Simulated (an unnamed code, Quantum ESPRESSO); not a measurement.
# Pb: work function by face, part 5 of 6

Which face of Pb holds its electrons most tightly, and does packing explain the order?

Quantum ESPRESSO 7.5; plane-wave DFT, PBE, GBRV ultrasoft pseudopotentials; geometry and cross-check by the unnamed code with PAW datasets.

So far. Step 11 (Potential by pp.x of (100)): On (100) the work function under LDA lies +0.32 eV from PBE's. Step 12 (Relaxation with the unnamed code of (110)): The relaxation lowers the energy by 10 meV an atom. Held were the atoms numbered 3, 4 and 5; the forces quoted are those on the free ones.

## Step 13: Self-consistent run of (110), PBE

Level of this step: plane-wave DFT, PBE, GBRV ultrasoft pseudopotentials (Quantum ESPRESSO 7.5).

The input, 110.pbe.in:

```
&control
  prefix = '110.pbe'
  outdir = './out'
  pseudo_dir = './pseudo'
  calculation = 'scf'
  tprnfor = .true.
/
&system
  ibrav = 0
  nat = 7
  ntyp = 1
  ecutwfc = 40
  ecutrho = 200
  occupations = 'smearing'
  smearing = 'mv'
  degauss = 0.02
/
&electrons
  conv_thr = 1e-07
  mixing_beta = 0.4
  electron_maxstep = 120
  mixing_mode = 'local-TF'
/
ATOMIC_SPECIES
  Pb  207.2000  pb_pbe_v1.uspp.F.UPF
CELL_PARAMETERS angstrom
  4.95000000000000 0.00000000000000 0.00000000000000
  0.00000000000000 3.50017856690000 0.00000000000000
  0.00000000000000 0.00000000000000 26.50053570060000
ATOMIC_POSITIONS crystal
  Pb  0.000000000000 0.000000000000 0.305859260767
  Pb  0.500000000000 0.500000000000 0.362804964857
  Pb  0.000000000000 0.000000000000 0.433960230000
  Pb  0.500000000000 0.500000000000 0.500000000000
  Pb  0.000000000000 0.000000000000 0.566039770000
  Pb  0.500000000000 0.500000000000 0.637195036807
  Pb  0.000000000000 0.000000000000 0.694140741210
K_POINTS automatic
  6 8 1 0 0 0
```

On the command line:

```console
$ OMP_NUM_THREADS=1 mpirun -n 4 pw.x -nk 2 -in 110.pbe.in > 110.pbe.out
```

Log:

```text
[banner, memory and clock lines left out]
Program PWSCF v.7.5 starts

          URL

     Message from routine setup:
     using ibrav=0 with symmetry is DISCOURAGED, use correct ibrav instead

     bravais-lattice index     =            0
     lattice parameter (alat)  =       9.3541  a.u.
     unit-cell volume          =    3098.4654 (a.u.)^3
     number of atoms/cell      =            7
     number of atomic types    =            1
     number of electrons       =        98.00
     number of Kohn-Sham states=           59
     kinetic-energy cutoff     =      40.0000  Ry
     charge density cutoff     =     200.0000  Ry
     scf convergence threshold =      1.0E-07
     mixing beta               =       0.4000
     number of iterations used =            8  local-TF  mixing
     Exchange-correlation= SLA  PW   PBE  PBE
                           (   1   4   3   4   0   0   0)

     celldm(1)=   9.354144  celldm(2)=   0.000000  celldm(3)=   0.000000
     celldm(4)=   0.000000  celldm(5)=   0.000000  celldm(6)=   0.000000

     crystal axes: (cart. coord. in units of alat)
               a(1) = (   1.000000   0.000000   0.000000 )
               a(2) = (   0.000000   0.707107   0.000000 )
               a(3) = (   0.000000   0.000000   5.353644 )

     reciprocal axes: (cart. coord. in units 2 pi/alat)
               b(1) = (  1.000000  0.000000  0.000000 )
               b(2) = (  0.000000  1.414214  0.000000 )
               b(3) = (  0.000000  0.000000  0.186789 )

     PseudoPot. # 1 for Pb read from file:
     ./pseudo/pb_pbe_v1.uspp.F.UPF
     Pseudo is Ultrasoft + core correction, Zval = 14.0
     Generated by new atomic code, or converted to UPF format
     Using radial grid of  899 points,  6 beta functions with:
                l(1) =   0
                l(2) =   0
                l(3) =   1
                l(4) =   1
                l(5) =   2
                l(6) =   2
     Q(r) pseudized with  6 coefficients,  rinner =    1.000   1.000   1.000
                                                       1.000   1.000

     atomic species   valence    mass     pseudopotential
     Pb               14.00   207.20000     Pb( 1.00)

      8 Sym. Ops., with inversion, found

   Cartesian axes

     site n.     atom                  positions (alat units)
         1        Pb     tau(   1) = (   0.0000000   0.0000000   1.6374615  )
         2        Pb     tau(   2) = (   0.5000000   0.3535534   1.9423285  )
         3        Pb     tau(   3) = (   0.0000000   0.0000000   2.3232684  )
         4        Pb     tau(   4) = (   0.5000000   0.3535534   2.6768218  )
         5        Pb     tau(   5) = (   0.0000000   0.0000000   3.0303752  )
         6        Pb     tau(   6) = (   0.5000000   0.3535534   3.4113151  )
         7        Pb     tau(   7) = (   0.0000000   0.0000000   3.7161821  )

     number of k points=    20  Marzari-Vanderbilt smearing, width (Ry)=  0.0200
                       cart. coord. in units 2pi/alat
        k(    1) = (   0.0000000   0.0000000   0.0000000), wk =   0.0416667
        k(    2) = (   0.0000000   0.1767767   0.0000000), wk =   0.0833333
        k(    3) = (   0.0000000   0.3535534   0.0000000), wk =   0.0833333
        k(    4) = (   0.0000000   0.5303301   0.0000000), wk =   0.0833333
        k(    5) = (   0.0000000  -0.7071068   0.0000000), wk =   0.0416667
        k(    6) = (   0.1666667   0.0000000   0.0000000), wk =   0.0833333
        k(    7) = (   0.1666667   0.1767767   0.0000000), wk =   0.1666667
        k(    8) = (   0.1666667   0.3535534   0.0000000), wk =   0.1666667
        k(    9) = (   0.1666667   0.5303301   0.0000000), wk =   0.1666667
        k(   10) = (   0.1666667  -0.7071068   0.0000000), wk =   0.0833333
        k(   11) = (   0.3333333   0.0000000   0.0000000), wk =   0.0833333
        k(   12) = (   0.3333333   0.1767767   0.0000000), wk =   0.1666667
        k(   13) = (   0.3333333   0.3535534   0.0000000), wk =   0.1666667
        k(   14) = (   0.3333333   0.5303301   0.0000000), wk =   0.1666667
        k(   15) = (   0.3333333  -0.7071068   0.0000000), wk =   0.0833333
        k(   16) = (  -0.5000000   0.0000000   0.0000000), wk =   0.0416667
        k(   17) = (  -0.5000000   0.1767767   0.0000000), wk =   0.0833333
        k(   18) = (  -0.5000000   0.3535534   0.0000000), wk =   0.0833333
        k(   19) = (  -0.5000000   0.5303301   0.0000000), wk =   0.0833333
        k(   20) = (  -0.5000000  -0.7071068   0.0000000), wk =   0.0416667

     Dense  grid:   147895 G-vectors     FFT dimensions: (  45,  30, 225)

     Smooth grid:   105955 G-vectors     FFT dimensions: (  40,  27, 216)

     Check: negative core charge=   -0.000007

     Initial potential from superposition of free atoms

     starting charge      97.9835, renormalised to      98.0000

     negative rho (up, down):  1.151E-01 0.000E+00
     Starting wfcs are   63 randomized atomic wfcs

     Self-consistent Calculation

     iteration #  1     ecut=    40.00 Ry     beta= 0.40
     Davidson diagonalization with overlap
     ethr =  1.00E-02,  avg # of iterations =  2.6

     Threshold (ethr) on eigenvalues was too large:
     Diagonalizing with lowered threshold

     Davidson diagonalization with overlap
     ethr =  7.68E-05,  avg # of iterations =  5.5

     negative rho (up, down):  1.133E-01 0.000E+00

     total energy              =   -1149.05157493 Ry
     estimated scf accuracy    <       0.09136596 Ry

     iteration #  2     ecut=    40.00 Ry     beta= 0.40
     Davidson diagonalization with overlap
     ethr =  9.32E-05,  avg # of iterations =  1.0

     negative rho (up, down):  1.118E-01 0.000E+00

     total energy              =   -1149.03741160 Ry
     estimated scf accuracy    <       0.05868117 Ry

     iteration #  3     ecut=    40.00 Ry     beta= 0.40
     Davidson diagonalization with overlap
     ethr =  5.99E-05,  avg # of iterations =  4.1

     negative rho (up, down):  1.133E-01 0.000E+00

     total energy              =   -1149.04298847 Ry
     estimated scf accuracy    <       0.00422991 Ry

     iteration #  4     ecut=    40.00 Ry     beta= 0.40
     Davidson diagonalization with overlap
     ethr =  4.32E-06,  avg # of iterations =  4.6

     negative rho (up, down):  1.143E-01 0.000E+00

     total energy              =   -1149.04250691 Ry
     estimated scf accuracy    <       0.00344319 Ry

     iteration #  5     ecut=    40.00 Ry     beta= 0.40
     Davidson diagonalization with overlap
     ethr =  3.51E-06,  avg # of iterations =  5.8

[...]
-13.7388 -13.6859 -13.6726 -13.6529 -13.6494 -13.6417 -13.6340 -13.6189
   -13.6059 -13.5876 -13.5811 -13.5785 -13.5547 -13.5487 -13.5474 -13.5366
   -13.5353 -13.5074 -13.5064  -5.2453  -5.0354  -4.8367  -4.5068  -4.1002
    -3.9525  -3.5155   0.6069   0.7308   1.0354   1.0687   1.2716   1.3269
     1.3437   3.5673   3.7079   4.1949   4.6016   4.7980   4.9461   5.2439
     5.3073   5.8026   5.9927

          k = 0.3333 0.0000 0.0000 ( 13241 PWs)   bands (ev):

   -13.9647 -13.9177 -13.9107 -13.8755 -13.8709 -13.8596 -13.8555 -13.8424
   -13.8382 -13.8267 -13.8228 -13.8162 -13.8095 -13.7911 -13.7806 -13.7798
   -13.7585 -13.7441 -13.7433 -13.7423 -13.7262 -13.7041 -13.6956 -13.6743
   -13.6511 -13.6417 -13.6372 -13.6045 -13.6036 -13.5809 -13.5729 -13.5570
   -13.5569 -13.5251 -13.5242  -7.5647  -7.0445  -6.2296  -5.5124  -5.1165
    -5.0797  -4.7496  -0.1964   0.0738   1.1417   1.6826   2.7032   3.5073
     4.5854   5.5329   5.5469   6.0565   6.4181   6.5329   6.9651   7.2013
     7.5349   7.6979   7.7513

          k = 0.3333 0.1768 0.0000 ( 13219 PWs)   bands (ev):

   -13.9352 -13.8934 -13.8842 -13.8837 -13.8668 -13.8461 -13.8457 -13.8328
   -13.8280 -13.8208 -13.8160 -13.8065 -13.8006 -13.7922 -13.7811 -13.7722
   -13.7529 -13.7518 -13.7439 -13.7345 -13.7130 -13.7073 -13.6919 -13.6842
   -13.6683 -13.6505 -13.6456 -13.6056 -13.6054 -13.5885 -13.5751 -13.5607
   -13.5569 -13.5402 -13.5400  -7.3672  -6.8510  -6.0456  -5.3487  -4.9590
    -4.9208  -4.6029   0.0273   0.2894   1.3278   1.8532   2.5828   3.5203
     4.2380   4.6768   5.2216   5.5262   5.6696   5.9973   6.5551   6.7742
     7.0211   7.0617   7.1976

          k = 0.3333 0.3536 0.0000 ( 13236 PWs)   bands (ev):

   -13.9079 -13.8907 -13.8898 -13.8640 -13.8560 -13.8433 -13.8404 -13.8321
   -13.8184 -13.8053 -13.7994 -13.7950 -13.7820 -13.7792 -13.7616 -13.7518
   -13.7416 -13.7398 -13.7338 -13.7264 -13.7192 -13.7062 -13.6869 -13.6732
   -13.6534 -13.6362 -13.6251 -13.6188 -13.6021 -13.5992 -13.5797 -13.5703
   -13.5656 -13.5634 -13.5545  -6.7842  -6.2816  -5.5069  -4.9099  -4.5373
    -4.4632  -4.2008   0.6672   0.8919   1.2625   1.5778   2.3068   2.5541
     3.1436   3.3523   3.5600   4.1595   4.4768   5.0706   5.1326   6.0287
     6.3600   6.8008   7.0240

          k = 0.3333 0.5303 0.0000 ( 13236 PWs)   bands (ev):

   -13.9247 -13.9107 -13.8853 -13.8730 -13.8665 -13.8510 -13.8489 -13.8369
   -13.8369 -13.8180 -13.8042 -13.8034 -13.8000 -13.7927 -13.7737 -13.7640
   -13.7486 -13.7206 -13.7096 -13.6922 -13.6913 -13.6773 -13.6643 -13.6388
   -13.6222 -13.6041 -13.6007 -13.6000 -13.5912 -13.5729 -13.5719 -13.5700
   -13.5617 -13.5348 -13.5330  -5.8742  -5.4024  -4.7039  -4.4779  -4.1245
    -3.8272  -3.7570  -0.1737   0.4419   1.2336   1.3226   1.4958   1.4961
     1.6688   2.2567   2.9450   3.1441   4.0175   5.0382   5.2218   5.5636
     5.7459   6.5769   6.7446

          k = 0.3333-0.7071 0.0000 ( 13242 PWs)   bands (ev):

   -13.9282 -13.9140 -13.9024 -13.8847 -13.8604 -13.8580 -13.8498 -13.8471
   -13.8339 -13.8334 -13.8217 -13.8120 -13.8094 -13.7928 -13.7900 -13.7799
   -13.7598 -13.7210 -13.6957 -13.6773 -13.6771 -13.6583 -13.6562 -13.6246
   -13.6190 -13.6023 -13.5908 -13.5852 -13.5741 -13.5716 -13.5598 -13.5558
   -13.5549 -13.5009 -13.5007  -4.9828  -4.7635  -4.6128  -4.2731  -3.9471
    -3.8072  -3.4609  -0.2090  -0.1651   0.3072   0.3821   0.8494   1.0310
     1.2240   2.6549   3.5869   3.7231   3.9678   3.9870   5.3943   5.4900
     5.6650   5.7283   6.7845

          k =-0.5000 0.0000 0.0000 ( 13242 PWs)   bands (ev):

   -13.9365 -13.9365 -13.9050 -13.8763 -13.8624 -13.8619 -13.8516 -13.8493
   -13.8405 -13.8404 -13.8321 -13.8156 -13.7988 -13.7801 -13.7794 -13.7685
   -13.7620 -13.7600 -13.7545 -13.7362 -13.7172 -13.7100 -13.7084 -13.6828
   -13.6593 -13.6383 -13.6340 -13.5999 -13.5932 -13.5808 -13.5691 -13.5446
   -13.5439 -13.5377 -13.5368  -6.7981  -6.5868  -6.3618  -6.0273  -5.5811
    -5.4291  -4.9519  -0.3799  -0.1833   1.1126   1.4032   3.0078   3.3888
     4.8173   5.8683   6.4870   7.0448   7.3384   7.3499   7.5006   7.5688
     7.7919   7.9002   7.9140

          k =-0.5000 0.1768 0.0000 ( 13192 PWs)   bands (ev):

   -13.9163 -13.9052 -13.8805 -13.8666 -13.8544 -13.8514 -13.8505 -13.8309
   -13.8288 -13.8254 -13.8233 -13.8064 -13.7962 -13.7746 -13.7720 -13.7703
   -13.7680 -13.7547 -13.7537 -13.7355 -13.7155 -13.7107 -13.7055 -13.6948
   -13.6569 -13.6483 -13.6425 -13.6019 -13.5900 -13.5838 -13.5701 -13.5652
   -13.5643 -13.5545 -13.5536  -6.6089  -6.3986  -6.1786  -5.8465  -5.4109
    -5.2630  -4.8000  -0.1447   0.0295   1.3154   1.5828   3.0798   3.3986
     4.1576   5.0063   5.3220   5.8834   6.1670   6.2290   6.2782   6.6940
     7.1420   7.2920   7.6216

          k =-0.5000 0.3536 0.0000 ( 13212 PWs)   bands (ev):

   -13.8889 -13.8708 -13.8653 -13.8630 -13.8543 -13.8466 -13.8287 -13.8192
   -13.8173 -13.8051 -13.7946 -13.7945 -13.7875 -13.7770 -13.7615 -13.7539
   -13.7499 -13.7481 -13.7362 -13.7254 -13.7229 -13.7208 -13.6912 -13.6775
   -13.6335 -13.6275 -13.6263 -13.6067 -13.6038 -13.6019 -13.5933 -13.5905
   -13.5859 -13.5796 -13.5692  -6.0648  -5.8552  -5.6537  -5.3249  -4.9239
    -4.7848  -4.3643   0.5412   0.6287   1.8215   1.8869   2.0534   2.1812
     2.4956   3.2432   3.8270   4.0721   4.5811   4.6238   4.6599   6.5108
     6.6716   6.9172   7.4606

          k =-0.5000 0.5303 0.0000 ( 13270 PWs)   bands (ev):

   -13.8901 -13.8866 -13.8708 -13.8585 -13.8577 -13.8359 -13.8300 -13.8133
   -13.8127 -13.8043 -13.8039 -13.8002 -13.7980 -13.7966 -13.7869 -13.7681
   -13.7645 -13.7548 -13.7310 -13.7202 -13.6999 -13.6852 -13.6730 -13.6294
   -13.6206 -13.6200 -13.5978 -13.5963 -13.5948 -13.5937 -13.5863 -13.5862
   -13.5671 -13.5362 -13.5343  -5.2956  -5.0793  -4.9206  -4.5854  -4.2523
    -4.1177  -3.7683   0.1581   0.2293   0.6923   0.8160   1.2601   1.5704
     1.6295   2.1696   2.6979   3.3193   3.4014   4.8327   5.2878   5.4996
     5.8010   6.2695   7.2068

          k =-0.5000-0.7071 0.0000 ( 13276 PWs)   bands (ev):

   -13.8914 -13.8901 -13.8746 -13.8692 -13.8538 -13.8438 -13.8334 -13.8116
   -13.8108 -13.8103 -13.8100 -13.8018 -13.7969 -13.7966 -13.7942 -13.7933
   -13.7791 -13.7739 -13.7377 -13.7287 -13.6926 -13.6819 -13.6466 -13.6272
   -13.6254 -13.6046 -13.5946 -13.5932 -13.5914 -13.5786 -13.5626 -13.5617
   -13.5550 -13.4999 -13.4974  -4.8260  -4.5981  -4.4839  -4.1349  -3.8638
    -3.7264  -3.4325  -0.7184  -0.6605  -0.1239  -0.0200   0.8397   0.8643
     1.8893   2.3962   2.6695   3.6624   3.8480   4.2730   4.8293   5.1058
     5.9032   6.3458   6.4725

     the Fermi energy is     3.2207 ev

!    total energy              =   -1149.04307140 Ry
     estimated scf accuracy    <       0.00000009 Ry
     smearing contrib. (-TS)   =       0.00013814 Ry
     internal energy E=F+TS    =   -1149.04320954 Ry

     The total energy is F=E-TS. E is the sum of the following terms:
     one-electron contribution =   -4976.95032950 Ry
     hartree contribution      =    2534.86047275 Ry
     xc contribution           =    -443.60404940 Ry
     ewald contribution        =    1736.65069662 Ry

     convergence has been achieved in  11 iterations

     negative rho (up, down):  1.187E-01 0.000E+00

     Forces acting on atoms (cartesian axes, Ry/au):

     atom    1 type  1   force =     0.00000000    0.00000000    0.00027751
     atom    2 type  1   force =     0.00000000    0.00000000    0.00030734
     atom    3 type  1   force =     0.00000000    0.00000000   -0.00816305
     atom    4 type  1   force =     0.00000000    0.00000000    0.00000000
     atom    5 type  1   force =     0.00000000    0.00000000    0.00816305
     atom    6 type  1   force =     0.00000000    0.00000000   -0.00030734
     atom    7 type  1   force =     0.00000000    0.00000000   -0.00027751

     Total force =     0.011559     Total SCF correction =     0.000911

     XML data file, charge density, pseudopotentials, collected wavefunctions

```

Numbers from this step:

- free energy: -15633.5274 eV
- Fermi energy: 3.221 eV

## Step 14: Potential by pp.x of (110)

The input, 110.pbe.pot.in:

```
&inputpp
  prefix = '110.pbe'
  outdir = './out'
  filplot = '110.pbe.pot.dat'
  plot_num = 11
/
```

On the command line:

```console
$ OMP_NUM_THREADS=1 mpirun -n 4 pp.x -in 110.pbe.pot.in > 110.pbe.pot.out
```

Log:

```text
[banner, memory and clock lines left out]
Program POST-PROC v.7.5 starts

          URL

     ./out/110.pbe.save/

     IMPORTANT: XC functional enforced from input :
     Exchange-correlation= PBE
                           (   1   4   3   4   0   0   0)
     Any further DFT definition will be discarded
     Please, verify this is what you really want

     Check: negative core charge=   -0.000007

     negative rho (up, down):  1.187E-01 0.000E+00

     Calling punch_plot, plot_num =  11
     Writing data to file  110.pbe.pot.dat
     Message from routine chdens:
     namelist plot not found or invalid, exiting
```

This step gave:

| Item | Value |
| --- | --- |
| work function of the upper face | 3.710 eV |
| slope of the potential above | 3.86e-4 eV/Å |
| upper vacuum line continued to the top atoms, over the Fermi level | 3.707 eV |
| work function of the lower face | 3.710 eV |
| slope of the potential below | -2.63e-4 eV/Å |
| lower vacuum line continued to the bottom atoms, over the Fermi level | 3.708 eV |

(Part 5 of 6 ends here.)

[Logs are printed without paths, hosts, clocks, repeated set-up lines and the standing remarks that a program may print on its own settings, such as how far it seeks lower states.]

[Hosts, paths, dates, database ids (printed as entryN), source tags and the programs' standing remarks are cut or masked in the printed files.]

[Maps of the electrostatic potential energy from the unnamed code leave out the sawtooth potential of an applied field or a dipole correction, so their vacuum need not be flat; planar profiles and work functions include it.]
